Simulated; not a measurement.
# The H-BN-H chair bilayer (AA) between two gates

How do the bands of the H-BN-H chair bilayer (AA) follow a displacement field between two gates?

Calculated with an electronic-structure code; plane-wave DFT, PBEsol-D3(BJ), built-in PAW, in the first sound run; inputs show where later runs differ.

### Step 1. Starting point

The cell holds 8 atoms: 4 H, 2 N and 2 B. Its edges and angles: a = 2.557 Å, b = 2.557 Å, c = 25.673 Å, α = 90.0°, β = 90.0°, γ = 120.0°. Regions: layer 1: H-BN-H chair, 4 atoms (2 H, 1 N and 1 B); layer 2: H-BN-H chair, 4 atoms (2 H, 1 N and 1 B). Vacuum lies along c.

Structure file:

```cif
data_structure
_symmetry_space_group_name_H-M 'P 1'
_symmetry_Int_Tables_number 1
_cell_length_a 2.5575
_cell_length_b 2.5575
_cell_length_c 25.6733
_cell_angle_alpha 90.000
_cell_angle_beta 90.000
_cell_angle_gamma 120.000
_cell_volume 145.43
loop_
_atom_site_label
_atom_site_type_symbol
_atom_site_fract_x
_atom_site_fract_y
_atom_site_fract_z
_atom_site_occupancy
H1 H 0.66667 0.33333 0.35056 1
N2 N 0.66667 0.33333 0.39029 1
B3 B 0.33333 0.66667 0.41041 1
H4 H 0.33333 0.66667 0.45521 1
H5 H 0.66667 0.33333 0.54479 1
N6 N 0.66667 0.33333 0.58452 1
B7 B 0.33333 0.66667 0.60465 1
H8 H 0.33333 0.66667 0.64944 1
```

### Step 2. Relaxing the slab

The starting cell is a guess, so the in-plane lattice and the atoms are relaxed first, with the slab cut off from its images along the normal. The program lengthens the vector along the normal by itself, so c and the volume that it reports differ from the typed ones.

The input, input.yaml:

```yaml
crystal:
  lattice:
    - [2.5575, 0.0, 0.0]
    - [-1.27875, 2.2148599702, 0.0]
    - [0.0, 0.0, 25.6733333333]
  atoms:
    - { symbol: H, position: [0.6666666667, 0.3333333333, 0.3505582965] }
    - { symbol: "N", position: [0.6666666667, 0.3333333333, 0.3902882368] }
    - { symbol: B, position: [0.3333333333, 0.6666666667, 0.4104128798] }
    - { symbol: H, position: [0.3333333333, 0.6666666667, 0.4552064399] }
    - { symbol: H, position: [0.6666666667, 0.3333333333, 0.5447935601] }
    - { symbol: "N", position: [0.6666666667, 0.3333333333, 0.5845235004] }
    - { symbol: B, position: [0.3333333333, 0.6666666667, 0.6046481433] }
    - { symbol: H, position: [0.3333333333, 0.6666666667, 0.6494417035] }
  periodic: [true, true, false]
kpoints:
  mp_grid: { grid: [12, 12, 1] }
hamiltonian:
  xc: pbesol
  dispersion: d3bj
scf:
  occupations: { method: fermi_dirac, width: 0.05 }
  convergence: { dr2_threshold: 1.0e-09 }
relax:
  f_tol: 0.004
  max_steps: 90
  cell: {}
output:
  write_potential: true
  write_density: true
  volumetric_format: npy
```

Run with:

```sh
$ dft run input.yaml --threads 2 --pin off --max-ram 3072MiB --backend cpu --events-out ev --progress --plain --runs-dir out
```

Numbers of over 12 decimals in the logs are rounded to 6 here.

Log:

```text
Warning: crystal.periodic: the lattice vector that does not repeat stood 0.000° off the slab's normal, 25.673 Å along it as the deck builds it. The run solves the slab on a vector along the normal, 39.147 Å long, with every atom where it was (on the deck's vector they left 18.00 Å outside them, and the widest stretch free of ions among them is 2.30 Å). A fractional position that the run reports is one of the run's ce [...]
Warning: relax.cell: scf.convergence.dr2_threshold = 1e-9 eV is looser than the 2.56125635816e-10 eV advised for a relaxation that steers and ends on the stress (1e-10 eV for each atom of the cell: 8, times the square of relax.cell.stress_2d_tol = 0.05 N/m over 17.7 Å (the atoms' height at the walk's start and 5 Å past either face), 2.829e-2 GPa, over a crystal's default 0.05). What an SCF threshold leaves in a stress goes as its square root, and in the free energy as the threshold itself, and one threshold admits the most on a small cell: [figures from the program's tests cut] Set scf.convergence.dr2_threshold to 2.56125635816e-10 eV or tighter. [rest of the remark cut]
crystal.periodic: the lattice vector that does not repeat stood 0.000° off the slab's normal, 25.673 Å along it as the deck builds it. The run solves the slab on a vector along the normal, 39.147 Å long, with every atom where it was (on the deck's vector they left 18.00 Å outside them, and the widest stretch free of ions among them is 2.30 Å). A fractional position that the run reports is one of the run's cell, which [...]
Engine: dft, aarch64-unknown-linux-gnu
Pseudopotentials: kind: paw
Pseudopotential: H, paw, valence charge 1, recommended cutoff 420 eV (normal), H.paw
Pseudopotential: N, paw, valence charge 5, recommended cutoff 420 eV (normal), N.paw
Pseudopotential: B, paw, valence charge 3, recommended cutoff 420 eV (normal), B.paw
Functional definition: PBEsol
  exchange = pbesol_x
  correlation = pbesol_c
Crystal: 8 atoms, lattice volume = 221.746 Å³
Basis set: ecut = 420 eV, 4421 PW (Γ), exchange–correlation on 36×36×540 points (8 copies of the dense FFT grid, shifted against one another)
Bands: 18, of which v1, the nominal top of the filled ones, is band 10 counted from 1 (9 counted from 0)
Symmetry: 6 space group operations
Space group: P3m1 (ITA 156), of the structure as read, at distance tolerance 6.1e-5 Å
k-points: 19 of 144 (time reversal used)
Non-local potential: H, projectors of the file, l = 0: 2, l = 1: 1
Non-local potential: N, projectors of the file, l = 0: 2, l = 1: 2, l = 2: 1
Non-local potential: B, projectors of the file, l = 0: 2, l = 1: 2, l = 2: 1
PAW form: soft (Blöchl's): semilocal exchange-correlation on the pseudo side does not see the compensation charge
PAW frozen core: N, regenerated for the run's functional, and the local potential with it (the file was generated under x = pbe(κ = 0.804, μ = 0.219515), c = pbe(β = 0.066725))
PAW frozen core: B, regenerated for the run's functional, and the local potential with it (the file was generated under x = pbe(κ = 0.804, μ = 0.219515), c = pbe(β = 0.066725))
PAW one-centre angular grid: H, 110 points (default); XC on 64 Gauss nodes
PAW one-centre angular grid: N, 110 points (default); XC on 64 Gauss nodes
PAW one-centre angular grid: B, 110 points (default); XC on 64 Gauss nodes
Initial density: superposition of atomic densities (neutral atoms: chi_scale 0, normalization atom), corrected by the library's trained network
Initial wavefunctions: pseudopotential atomic-orbital guess
Functional: x = pbesol(κ = 0.804, μ = 0.123457), c = pbesol(β = 0.046)
SCF iter   1: F=—  HF=-1129.857563 eV  |F-HF|=—  |Δ(HF+E_count)|=         —  Δρ=6.40e-3  dr2=1.99e-1  ethr=1.77e-3  ⟨swp⟩=10.5  Hψ=3009  notcnv=0  defer=23
preconditioner: auto → Resta (q_TF=auto, 1.827 Å⁻¹)  ε∞=1.6  [insulator: Δε(μ)=0.948 eV  Ē_g=14.630 eV  σ=0.050 eV  W_gap=1.00  n_scr=22 (ndim 8)  ℏωp=11.2 eV  f_vac=0.722  D(μ)=0.00/eV (n_scr^D=0)  ε∞_Penn≈1.6  vacuum switching on, ρ_ref=1.6e-2 e/Å³]
SCF iter   2: F=—  HF=-1129.854598 eV  |F-HF|=—  |Δ(HF+E_count)|=   2.97e-3  Δρ=5.44e-3  dr2=1.52e0  ethr=9.93e-4  ⟨swp⟩=3.9  Hψ=773  notcnv=0  defer=41  recentre
preconditioner: auto → LDOS  [insulator: Δε(μ)=0.174 eV  Ē_g=13.984 eV  σ=0.050 eV  W_gap=0.64  n_scr=22 (ndim 8)  ℏωp=11.2 eV  f_vac=0.731  D(μ)=0.69/eV (n_scr^D=8)  ε∞_Penn≈1.6  β→1.0]
SCF iter   3: F=—  HF=-1129.832967 eV  |F-HF|=—  |Δ(HF+E_count)|=   2.16e-2  Δρ=3.89e-3  dr2=1.33e-1  ethr=9.93e-4  ⟨swp⟩=3.2  Hψ=650  notcnv=0  defer=40
SCF iter   4: F=—  HF=-1129.807834 eV  |F-HF|=—  |Δ(HF+E_count)|=   2.51e-2  Δρ=1.15e-3  dr2=5.88e-2  ethr=6.64e-4  ⟨swp⟩=3.3  Hψ=669  notcnv=0  defer=51
SCF iter   5: F=—  HF=-1129.803318 eV  |F-HF|=—  |Δ(HF+E_count)|=   4.52e-3  Δρ=2.31e-4  dr2=5.03e-4  ethr=2.94e-4  ⟨swp⟩=2.7  Hψ=449  notcnv=0  defer=51
SCF iter   6: F=—  HF=-1129.803658 eV  |F-HF|=—  |Δ(HF+E_count)|=   3.40e-4  Δρ=2.55e-4  dr2=1.15e-3  ethr=2.51e-6  ⟨swp⟩=3.5  Hψ=935  notcnv=0  defer=48
SCF iter   7: F=—  HF=-1129.803620 eV  |F-HF|=—  |Δ(HF+E_count)|=   3.83e-5  Δρ=1.23e-4  dr2=8.25e-4  ethr=2.51e-6  ⟨swp⟩=2.1  Hψ=460  notcnv=0  defer=48
SCF iter   8: F=—  HF=-1129.803630 eV  |F-HF|=—  |Δ(HF+E_count)|=   1.05e-5  Δρ=8.78e-5  dr2=2.21e-5  ethr=2.51e-6  ⟨swp⟩=2.7  Hψ=499  notcnv=0  defer=48
SCF iter   9: F=—  HF=-1129.803663 eV  |F-HF|=—  |Δ(HF+E_count)|=   3.31e-5  Δρ=5.68e-5  dr2=4.70e-5  ethr=1.10e-7  ⟨swp⟩=3.3  Hψ=661  notcnv=0  defer=48
SCF iter  10: F=—  HF=-1129.803668 eV  |F-HF|=—  |Δ(HF+E_count)|=   4.99e-6  Δρ=2.92e-5  dr2=4.91e-5  ethr=1.10e-7  ⟨swp⟩=2.4  Hψ=430  notcnv=0  defer=48
SCF iter  11: F=—  HF=-1129.803671 eV  |F-HF|=—  |Δ(HF+E_count)|=   3.02e-6  Δρ=1.49e-5  dr2=1.55e-5  ethr=1.10e-7  ⟨swp⟩=1.3  Hψ=305  notcnv=0  defer=48
SCF iter  12: F=—  HF=-1129.803669 eV  |F-HF|=—  |Δ(HF+E_count)|=   2.31e-6  Δρ=5.71e-6  dr2=3.24e-7  ethr=7.74e-8  ⟨swp⟩=1.3  Hψ=301  notcnv=0  defer=48
SCF iter  13: F=—  HF=-1129.803647 eV  |F-HF|=—  |Δ(HF+E_count)|=   2.17e-5  Δρ=1.75e-6  dr2=1.59e-8  ethr=1.62e-9  ⟨swp⟩=2.9  Hψ=518  notcnv=0  defer=49
SCF iter  14: F=—  HF=-1129.803647 eV  |F-HF|=—  |Δ(HF+E_count)|=   2.31e-8  Δρ=4.73e-7  dr2=8.46e-9  ethr=7.97e-11  ⟨swp⟩=2.9  Hψ=525  notcnv=0  defer=49
SCF iter  15: F=—  HF=-1129.803647 eV  |F-HF|=—  |Δ(HF+E_count)|=   4.46e-9  Δρ=3.14e-7  dr2=4.49e-9  ethr=4.23e-11  ⟨swp⟩=2.5  Hψ=434  notcnv=0  defer=49
SCF iter  16: F=-1129.803647 eV  HF=-1129.803647 eV  |F-HF|=1.57e-10  |Δ(HF+E_count)|=  7.76e-10  Δρ=1.30e-7  dr2=4.09e-10  ethr=5.00e-12  ⟨swp⟩=8.6  Hψ=2004  notcnv=0
[...]
SCF 3 converged in 16 iterations: F = -1129.917226 eV  dr2 = 2.22e-10
  greatest PAW one-centre occupation: 0.791 electrons in one spin orbital (limit 2), on the N atom at site 5 (counted from 0), in its partial waves of l = 0
relax step   3: F+E_penalty+E_count = -1129.91722589 eV  Δ(F+E_penalty+E_count) = -1.569e-2 eV  max|allowed force component| = 4.977e-2 eV/Å  Δτ_max = 0.1951 Å  P = -0.269 N/m  Ω = 222.888 Å³  energy of the carried Pulay correction = -1.150e-3 eV  fix = [c, alpha, beta]  reactions: c -0.000 N/m  (16 SCF iters, accepted)
[...]
relax step   4: F+E_penalty+E_count = -1129.91903083 eV  Δ(F+E_penalty+E_count) = -1.805e-3 eV  max|allowed force component| = 3.014e-2 eV/Å  Δτ_max = 0.0748 Å  P = -0.143 N/m  Ω = 222.792 Å³  energy of the carried Pulay correction = -1.054e-3 eV  fix = [c, alpha, beta]  reactions: c -0.000 N/m  (11 SCF iters, accepted)
[...]
relax step   5: F+E_penalty+E_count = -1129.91939732 eV  Δ(F+E_penalty+E_count) = -3.665e-4 eV  max|allowed force component| = 1.016e-2 eV/Å  Δτ_max = 0.0173 Å  P = -0.066 N/m  Ω = 222.699 Å³  energy of the carried Pulay correction = -9.609e-4 eV  fix = [c, alpha, beta]  reactions: c -0.000 N/m  (11 SCF iters, accepted)
[...]
relax step   6: F+E_penalty+E_count = -1129.91944659 eV  Δ(F+E_penalty+E_count) = -4.927e-5 eV  max|allowed force component| = 2.530e-3 eV/Å  Δτ_max = 0.0039 Å  P = -0.024 N/m  Ω = 222.662 Å³  energy of the carried Pulay correction = -9.236e-4 eV  fix = [c, alpha, beta]  reactions: c -0.000 N/m  (9 SCF iters, accepted)
Initial wavefunctions: pseudopotential atomic-orbital guess (no wavefunctions were taken with the density)
iter 1 solved again at ethr=5.17e-7 eV; its pass at ethr=3.10e-3 eV (dr2=1.03e-4 eV) is discarded
SCF iter   1: F=—  HF=-1129.920061 eV  |F-HF|=—  |Δ(HF+E_count)|=         —  Δρ=3.65e-5  dr2=2.30e-5  ethr=5.17e-7  ⟨swp⟩=4.7  Hψ=4656  notcnv=0
preconditioner: auto → LDOS  [insulator: Δε(μ)=0.140 eV  Ē_g=14.247 eV  σ=0.050 eV  W_gap=0.60  n_scr=22 (ndim 8)  ℏωp=11.1 eV  f_vac=0.746  D(μ)=0.44/eV (n_scr^D=6)  ε∞_Penn≈1.6  β→1.0]
SCF iter   2: F=—  HF=-1129.920458 eV  |F-HF|=—  |Δ(HF+E_count)|=   3.96e-4  Δρ=1.72e-5  dr2=1.29e-5  ethr=1.15e-7  ⟨swp⟩=2.4  Hψ=495  notcnv=0
SCF iter   3: F=—  HF=-1129.920440 eV  |F-HF|=—  |Δ(HF+E_count)|=   1.77e-5  Δρ=7.28e-6  dr2=2.21e-6  ethr=6.44e-8  ⟨swp⟩=1.5  Hψ=360  notcnv=0
SCF iter   4: F=—  HF=-1129.920431 eV  |F-HF|=—  |Δ(HF+E_count)|=   9.30e-6  Δρ=4.41e-6  dr2=9.40e-7  ethr=1.11e-8  ⟨swp⟩=1.8  Hψ=387  notcnv=0
SCF iter   5: F=—  HF=-1129.920433 eV  |F-HF|=—  |Δ(HF+E_count)|=   1.91e-6  Δρ=2.01e-6  dr2=2.53e-7  ethr=4.70e-9  ⟨swp⟩=1.6  Hψ=369  notcnv=0
SCF iter   6: F=—  HF=-1129.920434 eV  |F-HF|=—  |Δ(HF+E_count)|=   1.86e-6  Δρ=1.49e-6  dr2=9.94e-8  ethr=1.26e-9  ⟨swp⟩=1.9  Hψ=381  notcnv=0
SCF iter   7: F=—  HF=-1129.920434 eV  |F-HF|=—  |Δ(HF+E_count)|=   1.38e-7  Δρ=1.05e-6  dr2=6.54e-8  ethr=4.97e-10  ⟨swp⟩=1.4  Hψ=364  notcnv=0
SCF iter   8: F=—  HF=-1129.920435 eV  |F-HF|=—  |Δ(HF+E_count)|=   2.18e-7  Δρ=5.35e-7  dr2=1.59e-8  ethr=3.27e-10  ⟨swp⟩=1.3  Hψ=348  notcnv=0
SCF iter   9: F=-1129.920435 eV  HF=-1129.920435 eV  |F-HF|=5.16e-9  |Δ(HF+E_count)|=   2.61e-7  Δρ=4.89e-8  dr2=1.61e-11  ethr=5.00e-12  ⟨swp⟩=14.0  Hψ=2857  notcnv=0
SCF 7 converged in 9 iterations: F = -1129.920435 eV  dr2 = 1.61e-11
relax step   7: F+E_penalty+E_count = -1129.92043478 eV  Δ(F+E_penalty+E_count) = -9.882e-4 eV  max|allowed force component| = 2.212e-3 eV/Å  Δτ_max = 0.0000 Å  P = -0.002 N/m  Ω = 222.662 Å³  fix = [c, alpha, beta]  reactions: c -0.000 N/m  stress off target by 1.69e-3 N/m on what of the cell is left free  SCF on the basis re-selected at this cell (its energy is not comparable with the rows above)  (9 SCF iters)
basis re-selected at this cell: Δ(F+E_penalty+E_count) = -9.882e-4 eV, ΔP = +0.023 N/m vs the last step (what re-selecting the basis moved, of the pressure what is left beyond the Pulay correction that the steps carried, after the strain that the cell walked since its last selection, with what the two solves' SCF thresholds leave and, on support functions, any second-order correction that the steps lacked; it is no m [...]
WARN: The output density's exchange-correlation potential varies sharply where the density is thin. Do not read a vacuum level from v_tot or v_xc, or from such a field of the output density. On a cell that repeats whose density bears no net charge and no dipole along the vacuum's axis use v_es (v_loc + v_h of the components); under efield.dipole_correction with no amplitude use v_es + v_field, which holds any externa [...]
SCF converged after 9 iterations
Free energy (F): -1129.920435 eV
Harris-Foulkes:  -1129.920435 eV  (|F-HF|=5.16e-9)
Internal energy: -1129.916506 eV  (E = F + TS)
E sigma→0 (E₀):  -1129.918471 eV
Entropy (-TS):   -0.003928 eV (-0.491 meV/atom)
Fermi energy:    -5.005335 eV
--- Per-component energies (eV) ---
  E_band       = -257.678879
  E_kinetic    = 422.219854
  E_local      = -45915.059725  (includes V_loc(G=0)·N_el)
  E_nonlocal   = 120.891616
  E_hartree    = 22718.595606
  E_xc         = -219.074613
  E_vxc        = -275.113147  (∫ρ·V_xc dr)
  E_paw        = -399.223701  (= ΣΔE_a)
  E_vpaw       = -47.804214  (= ΣTr[D̂ρ^β])
  E_aug_tail   = -0.004959  (compensation charges beyond the density's cutoff)
  E_ewald      = 22142.053472
  E_disp       = -0.399674  (pairwise vdW)
  E_core_change = 0.085620  (= ΣΔE_core)
  E_smearing   = -0.003928  (= −TS)
  E_closure    = -0.000000  (closes the sum)
  Σ components = -1129.920435   (vs F -1129.920435, Δ=0.00e0)
--- Forces (eV/Å), atoms counted from 1 ---
  atom   1  H      0.00000000     0.00000000    -0.00026684
  atom   2  N      0.00000000     0.00000000     0.00186949
  atom   3  B      0.00000000     0.00000000    -0.00122958
  atom   4  H      0.00000000    -0.00000000    -0.00056968
  atom   5  H     -0.00000000     0.00000000     0.00005420
  atom   6  N      0.00000000     0.00000000     0.00221237
  atom   7  B      0.00000000     0.00000000    -0.00165891
  atom   8  H      0.00000000    -0.00000000    -0.00040849
  max |Σ_I F_I| component: 2.56e-6 eV/Å
--- 2D stress c σ (N/m, compression-positive) ---
       -0.001688      -0.000000      -0.000000
        0.000000      -0.001688      -0.000000
       -0.000000      -0.000000      -0.000000
  P = ½ c Tr σ = -0.0017 N/m
--- Band table (eV; the first three rows and the last of 19) ---
  k-point 0: bands = [... 6 lower, -8.3804, -6.5276, -5.0888, -4.9442, -4.9442, -3.4795, -2.6119, -1.3732, ... 4 higher]
  k-point 1: bands = [... 6 lower, -8.5989, -6.4388, -5.5749, -5.1609, -4.9252, -3.2805, -2.4119, -1.1732, ... 4 higher]
  k-point 2: bands = [... 6 lower, -9.1377, -7.1297, -6.1652, -5.6960, -4.4395, -2.6842, -1.8114, -0.5732, ... 4 higher]
  k-point 18: bands = [... 6 lower, -11.0967, -10.0795, -8.8885, -5.2651, 0.2207, 1.2730, 2.6516, 3.3845, ... 4 higher]
  the weakly bound empty levels are not read free of the cell's end (no_gap_told)
--- Relaxed structure (6 steps of the walk, 6 accepted, 1 SCFs on fresh bases) ---
  F+E_penalty+E_count = -1129.92043478 eV   max|allowed force component| = 2.212e-3 eV/Å   (the final SCF, on the basis selected at the relaxed cell)
  cell:  # Å, volume = 222.6624 Å³
    - [2.562777, 3.905410460322351e-19, 0]
    - [-1.281388, 2.219430, 0]
    - [0, 0, 39.146667]
  atoms:
    - { symbol: H, position: [0.666667, 0.333333, 0.236413] }
    - { symbol: N, position: [0.666667, 0.333333, 0.262936] }
    - { symbol: B, position: [0.333333, 0.666667, 0.275962] }
    - { symbol: H, position: [0.333333, 0.666667, 0.306879] }
    - { symbol: H, position: [0.666667, 0.333333, 0.349422] }
    - { symbol: N, position: [0.666667, 0.333333, 0.375907] }
    - { symbol: B, position: [0.333333, 0.666667, 0.389186] }
    - { symbol: H, position: [0.333333, 0.666667, 0.419951] }
```

Elapsed: 65 s, on 2 threads of Arm Neoverse N1, shared host; peak memory 0.43 GiB.

Step by step:

| step | energy less that of the first step (eV) | largest force component (eV/Å) | volume (Å³) |
| --- | --- | --- | --- |
| 1 | 0.0000 | 1.4985 | 221.75 |
| 2 | -0.0979 | 0.5528 | 222.17 |
| 3 | -0.1136 | 0.0498 | 222.89 |
| 4 | -0.1154 | 0.0301 | 222.79 |
| 5 | -0.1157 | 0.0102 | 222.70 |
| 6 | -0.1158 | 0.0025 | 222.66 |
| 7* | -0.1168 | 0.0022 | 222.66 |

Relaxation steps marked * repeat the geometry before them on a plane-wave basis chosen anew for their cell, so energy and pressure can jump there.

The run keeps the 6 symmetry operations that it works with, so distortions that break them were not tested.

| cell as run | before | after | change |
| --- | --- | --- | --- |
| a (Å) | 2.557 | 2.563 | +0.2 % |
| b (Å) | 2.557 | 2.563 | +0.2 % |

The atoms that moved most (Å, along periodic axes as changes of fractional coordinates times the final cell, across vacuum about the mean position):

| atom | dx | dy | dz | length |
| --- | --- | --- | --- | --- |
| H4 | 0.000 | 0.000 | 0.327 | 0.327 |
| H5 | 0.000 | 0.000 | -0.308 | 0.308 |
| N6 | 0.000 | 0.000 | -0.291 | 0.291 |
| B7 | 0.000 | 0.000 | -0.288 | 0.288 |
| N2 | 0.000 | 0.000 | 0.273 | 0.273 |
| B3 | 0.000 | 0.000 | 0.266 | 0.266 |
| H1 | 0.000 | 0.000 | 0.255 | 0.255 |
| H8 | 0.000 | 0.000 | -0.234 | 0.234 |

The relaxed structure:

```cif
data_structure
_symmetry_space_group_name_H-M 'P 1'
_symmetry_Int_Tables_number 1
_cell_length_a 2.5628
_cell_length_b 2.5628
_cell_length_c 39.1467
_cell_angle_alpha 90.000
_cell_angle_beta 90.000
_cell_angle_gamma 120.000
_cell_volume 222.66
loop_
_atom_site_label
_atom_site_type_symbol
_atom_site_fract_x
_atom_site_fract_y
_atom_site_fract_z
_atom_site_occupancy
H1 H 0.66667 0.33333 0.23641 1
N2 N 0.66667 0.33333 0.26294 1
B3 B 0.33333 0.66667 0.27596 1
H4 H 0.33333 0.66667 0.30688 1
H5 H 0.66667 0.33333 0.34942 1
N6 N 0.66667 0.33333 0.37591 1
B7 B 0.33333 0.66667 0.38919 1
H8 H 0.33333 0.66667 0.41995 1
```

Numbers from this step:

```
energy at zero smearing : -1129.9185 eV
```

The lattice constant a goes from 2.557 to 2.563 Å.

(Continued in part 2 of 3.)

[Logs are printed without paths, hosts, clocks, repeated set-up lines and the standing remarks that a program may print on its own settings, such as how far it seeks lower states.]

[Hosts, paths, dates, database ids (printed as entryN), source tags and the programs' standing remarks are cut or masked in the printed files.]

[Maps of the electrostatic potential energy from the program leave out the sawtooth potential of an applied field or a dipole correction, so their vacuum need not be flat; planar profiles and work functions include it.]
